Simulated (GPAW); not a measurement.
Records of electronic-structure calculations.

```json
{"subject": "Quasiparticle gap of LiCl (honeycomb monolayer) in GPAW", "lattice_ang": [[3.889, -0.0, 0.0], [-1.9445, 3.368, 0.0], [0.0, 0.0, 11.4]], "atoms": [["Li", 0.3333, 0.6667, 0.4995], ["Cl", 0.6667, 0.3333, 0.5005]], "method": "DFT, LDA, plane waves, PAW (and 1 further level or step)", "program": "GPAW 26.7.0", "settings_of_one_run": "cutoff 700 eV, GPAW PAW setups 1.2.1 data release, 9×9×1 k-mesh", "cost": "5 runs, 6.1 min in all on 4 MPI ranks of Arm Neoverse V1, shared host (the runs of this entry)", "notes": "Values taken over the cell’s volume include its vacuum. The start is a generated structure, not a measured one. Bands and cutoff are finite, so the gap is not at the basis limit. The miss can reach some tenths of an eV and take either sign; the mesh is an error of its own.", "results": {"lda_gap": "5.94 eV, indirect", "g0w0_gap_on_the_mesh": "9.77 eV", "gw_settings": "9×9×1 mesh, 112 bands, screening to 48 eV, full frequency, Hilbert transform", "known_limits": "not at the basis limit"}}
```

[Paths, hosts, dates, memory and timing lines, banners, echoed tables and standing remarks are left out of the program output.]

[Logs are printed without paths, hosts, clocks, repeated set-up lines and the standing remarks that a program may print on its own settings, such as how far it seeks lower states.]

[Runs of the session that timed out or met a known fault of the program may be left out.]

[Hosts, paths, dates, database ids (printed as entryN), source tags and the programs' standing remarks are cut or masked in the printed files.]
